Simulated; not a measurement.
# Spin valve Pt(100) / 4 Fe(100) / 1 Pt(100) / 4 Fe(100) / Pt(100) and its spacer series, part 2 of 2

How do magnetoresistance and coupling change with the spacer in Pt(100) / 4 Fe(100) / 1 Pt(100) / 4 Fe(100) / Pt(100)?

unnamed code; plane-wave DFT, PBE, PAW files, collinear spin; ballistic transport by layer matching (Landauer), zero bias; PAW set soft_1.

So far, magnetoresistance (%): step 4 (magnetoresistance, 1-layer spacer) 86.6; step 8 (Pt(100) / 4 Fe(100) / 2 Pt(100) / 4 Fe(100) / Pt(100), spacer …) 70.8.

In doubt: warnings of the run leave room for a lower electronic state (steps 2, 6, 7), so energies may not be the lowest and differences between runs may mislead.

## 10. Parallel, 3-layer spacer, spacer layers 3

The spacer grows to 3 layers, parallel moments first.

This step: plane-wave DFT, PBE, PAW files, collinear spin; ballistic transport by layer matching (Landauer), zero bias; PAW set soft_1.

System of this step: Pt(100) / 4 Fe(100) / 3 Pt(100) / 4 Fe(100) / Pt(100). The cell holds 20 atoms: 12 Pt and 8 Fe. Cell: a = 2.773 Å, b = 2.773 Å, c = 35.782 Å, α = 90.0°, β = 90.0°, γ = 90.0°. It derives from Pt and Fe. Regions: lead, 9 atoms (9 Pt); films, 11 atoms (8 Fe and 3 Pt). The structure is stacked along c, and the current runs across the ab planes.

Input file input.yaml:

```yaml
crystal:
  lattice:
    - [2.7731313745, 0.0, 0.0]
    - [0.0, 2.7731313745, 0.0]
    - [0.0, 0.0, 35.7818959416]
  atoms:
    - { symbol: Pt, position: [0.0, 0.0, 0.0274007281] }
    - { symbol: Pt, position: [0.5, 0.5, 0.0822021842] }
    - { symbol: Pt, position: [0.0, 0.0, 0.1370036403] }
    - { symbol: Pt, position: [0.5, 0.5, 0.1918050964] }
    - { symbol: Fe, position: [0.0, 0.0, 0.2406047324], spin: 3.0 }
    - { symbol: Fe, position: [0.5, 0.5, 0.2834025482], spin: 3.0 }
    - { symbol: Fe, position: [0.0, 0.0, 0.326200364], spin: 3.0 }
    - { symbol: Fe, position: [0.5, 0.5, 0.3689981799], spin: 3.0 }
    - { symbol: Pt, position: [0.0, 0.0, 0.4177978158] }
    - { symbol: Pt, position: [0.5, 0.5, 0.4725992719] }
    - { symbol: Pt, position: [0.0, 0.0, 0.5274007281] }
    - { symbol: Fe, position: [0.5, 0.5, 0.576200364], spin: 3.0 }
    - { symbol: Fe, position: [0.0, 0.0, 0.6189981799], spin: 3.0 }
    - { symbol: Fe, position: [0.5, 0.5, 0.6617959957], spin: 3.0 }
    - { symbol: Fe, position: [0.0, 0.0, 0.7045938115], spin: 3.0 }
    - { symbol: Pt, position: [0.5, 0.5, 0.7533934475] }
    - { symbol: Pt, position: [0.0, 0.0, 0.8081949036] }
    - { symbol: Pt, position: [0.5, 0.5, 0.8629963597] }
    - { symbol: Pt, position: [0.0, 0.0, 0.9177978158] }
    - { symbol: Pt, position: [0.5, 0.5, 0.9725992719] }
magnetization:
  spin_polarized: true
kpoints:
  mp_grid: { grid: [15, 15, 1] }
hamiltonian:
  xc: pbe
  pseudopotentials: { kind: paw, paw: { folder: soft_1 } }
scf:
  occupations: { method: fermi_dirac, width: 0.05 }
output:
  transmission:
    leads: [[0, 1]]
    kmesh: [22, 22]
    e_range: [-0.27, 0.27]
    de: 0.036
  write_potential: true
  write_density: true
  volumetric_format: npy
```

The run is started by

```
$ dft run input.yaml --threads 8 --pin off --max-ram 15360MiB --backend cpu --events-out ev --progress --plain --runs-dir out
```

Run time: 5.3 min. Hardware: 8 threads of Intel Xeon at 2.70GHz, shared host; peak memory 4.4 GiB; 31 min of CPU time.

This step gave:

```
free energy                                                                : -186141.0362 eV
energy at zero smearing                                                    : -186140.9314 eV
Fermi energy                                                               : 21.53 eV
magnetization                                                              : 22.25 μB
absolute magnetization                                                     : 23.32 μB
step of the lead's potential                                               : 6.7 meV
estimated errors of the lead's conductance                                 : 0, 7.5, 3.2 % (band edges, k-mesh, distance from neutral)
lead conductance per cell                                                  : 2.052 G₀
conductance of the junction                                                : 4.72e14 S/m²
junction conductance per cell                                              : 0.4685 G₀
estimated errors of the junction's conductance                             : 0, 0.4, 6.7, 6.1, 1.1 % (energy step, band edges, k-mesh, leads' steps, distance from neutral)
area resistance that the stack adds (contact term taken off, spin by spin) : 1.375 fΩ m²
```

Per spin. Table of transmission, zone mean by energy, zero at the Fermi level:

```tsv
energy (eV)	T up	T down
-0.270	1.05	0.130
-0.234	0.980	0.158
-0.198	0.975	0.129
-0.162	0.968	0.107
-0.126	0.875	0.145
-0.090	0.838	0.143
-0.054	0.802	0.146
-0.018	0.835	0.143
0.018	0.790	0.133
0.054	0.715	0.174
0.090	0.680	0.195
0.126	0.648	0.211
0.162	0.627	0.195
0.198	0.634	0.197
0.234	0.668	0.205
0.270	0.669	0.223
```

The conductance of the junction is 4.7e14 S/m², 1.8 times the 2.6e14 S/m² of the last finished run.

## 11. Antiparallel, 3-layer spacer, spacer layers 3, alignment antiparallel

Changes to input.yaml since step 10:

```diff
@@ -17,6 +17,6 @@
     - { symbol: Pt, position: [0.0, 0.0, 0.5274007281] }
-    - { symbol: Fe, position: [0.5, 0.5, 0.576200364], spin: 3.0 }
-    - { symbol: Fe, position: [0.0, 0.0, 0.6189981799], spin: 3.0 }
-    - { symbol: Fe, position: [0.5, 0.5, 0.6617959957], spin: 3.0 }
-    - { symbol: Fe, position: [0.0, 0.0, 0.7045938115], spin: 3.0 }
+    - { symbol: Fe, position: [0.5, 0.5, 0.576200364], spin: -3.0 }
+    - { symbol: Fe, position: [0.0, 0.0, 0.6189981799], spin: -3.0 }
+    - { symbol: Fe, position: [0.5, 0.5, 0.6617959957], spin: -3.0 }
+    - { symbol: Fe, position: [0.0, 0.0, 0.7045938115], spin: -3.0 }
     - { symbol: Pt, position: [0.5, 0.5, 0.7533934475] }
```

Elapsed: 6.2 min, on 8 threads; peak memory 4.6 GiB.

This step gave:

```yaml
free_energy: -186141.0234 eV
energy_at_zero_smearing: -186140.9178 eV
absolute_magnetization: 23.35 μB
step_of_the_lead_s_potential: 6.3 meV
ballistic_conductance_of_the_lead: 2.08e15 S/m²
estimated_errors_of_the_lead_s_conductance: 0, 7.3, 2.5 % (band edges, k-mesh, distance from neutral)
lead_conductance_per_cell: 2.066 G₀
conductance_of_the_junction: 2.78e14 S/m²
junction_conductance_per_cell: 0.2759 G₀
estimated_errors_of_the_junction_s_conductance: 1.7, 0.7, 9.5, 8.4, 0.7 % (energy step, band edges, k-mesh, leads' steps, distance from neutral)
area_resistance_that_the_stack_adds_contact_term_taken_off_spin_by_spin: 3.117 fΩ m²
```

Per spin. Table of transmission, zone mean by energy, zero at the Fermi level:

```tsv
energy (eV)	T up	T down
-0.270	0.231	0.232
-0.234	0.211	0.211
-0.198	0.178	0.178
-0.162	0.165	0.165
-0.126	0.166	0.166
-0.090	0.223	0.223
-0.054	0.282	0.278
-0.018	0.284	0.284
0.018	0.281	0.281
0.054	0.278	0.278
0.090	0.265	0.265
0.126	0.262	0.262
0.162	0.266	0.267
0.198	0.249	0.252
0.234	0.237	0.237
0.270	0.239	0.239
```

The conductance of the junction is 2.8e14 S/m², 41 % under the 4.7e14 S/m² of the last finished run.

## 12. All levels side by side

Times are for 8 threads of Intel Xeon at 2.70GHz, shared host. The series side by side:

```tsv
no.	spacer layers	alignment	conductance of the junction (S/m²)	magnetization (μB)	time	memory (GiB)
1	1	parallel	4.82e14	22.17	4.3 min	3.6
2	1	antiparallel	2.58e14	1.71e-7	5.2 min	3.8
3	2	parallel	4.45e14	22.41	4 min	3.6
4	2	antiparallel	2.61e14	1.35e-9	5.2 min	3.8
5	3	parallel	4.72e14	22.25	5.3 min	4.4
6	3	antiparallel	2.78e14	-5.05e-6	6.2 min	4.6
```

## 13. Magnetoresistance, 3-layer spacer

This step: plane-wave DFT, PBE, PAW files, collinear spin; ballistic transport by layer matching (Landauer), zero bias; (parallel - antiparallel) / antiparallel conductance; PAW set soft_1.

Numbers from this step:

| Quantity | Value |
| --- | --- |
| parallel | 4.72e14 |
| antiparallel | 2.78e14 |
| magnetoresistance | 69.81 % |

Parallel films pass 0.472 and antiparallel ones 0.278×10¹⁵ S/m², a magnetoresistance of 70 %: one spin passes both films easily only when they are parallel.

## 14. Coupling energy, 3-layer spacer

This step: plane-wave DFT, PBE, PAW files, collinear spin; ballistic transport by layer matching (Landauer), zero bias; (E parallel - E antiparallel) / 2A, printed in mJ/m^2; PAW set soft_1.

This step gave:

| Property | Result |
| --- | --- |
| E parallel less E antiparallel | -0.01356 eV |
| coupling of the two films | -14.13 mJ/m² |

The parallel state lies lower, by 14 meV per cell.

## 15. Magnetoresistance against the spacer

This step: plane-wave DFT, PBE, PAW files, collinear spin; ballistic transport by layer matching (Landauer), zero bias; against the spacer's thickness; PAW set soft_1.

Magnetoresistance against spacer:

```tsv
spacer (layers)	magnetoresistance (%)
1.000	86.6
2.000	70.8
3.000	69.8
```

## 16. Coupling against the spacer

The coupling of the two films by spacer:

```tsv
spacer (layers)	coupling of the two films (mJ/m²)
1.000	42.5
2.000	2.18
3.000	-14.1
```

## 17. Results

* magnetoresistance, 1 spacer layers: 86.6 %
* magnetoresistance, 2 spacer layers: 70.8 %
* magnetoresistance, 3 spacer layers: 69.8 %
* E parallel less E antiparallel, 1 spacer layers: 40.8 meV
* E parallel less E antiparallel, 2 spacer layers: 2.09 meV
* E parallel less E antiparallel, 3 spacer layers: -13.6 meV

In words: The ballistic magnetoresistance lies between 70 and 87 % over these spacers. The energy difference changes sign 1 time along the series. Oscillations are known from such multilayers, but so few spacers, one k-point along the stack and the coupling across the lead don't show one. The cell repeats, so the films also couple across the lead, and with one k-point along the stack and this mesh differences under about 1 meV aren't converged. Interfaces are ideal and not relaxed. Spin-orbit coupling is left out, which matters for Pt. One magnetic start was tried for each arrangement, and the two spins conduct in parallel without mixing. The program's error estimates for the conductances, leads' steps apart, run from 6.4 to 9.7 %. The program's estimate of the error from the leads' steps alone runs to 860 %, although the steps are small; only longer leads would test it. Fe(100) is compressed by 3.3 % in plane to fit Pt(100), at its own atomic volume.

[Logs are printed without paths, hosts, clocks, repeated set-up lines and the standing remarks that a program may print on its own settings, such as how far it seeks lower states.]

[Hosts, paths, dates, database ids (printed as entryN), source tags and the programs' standing remarks are cut or masked in the printed files.]
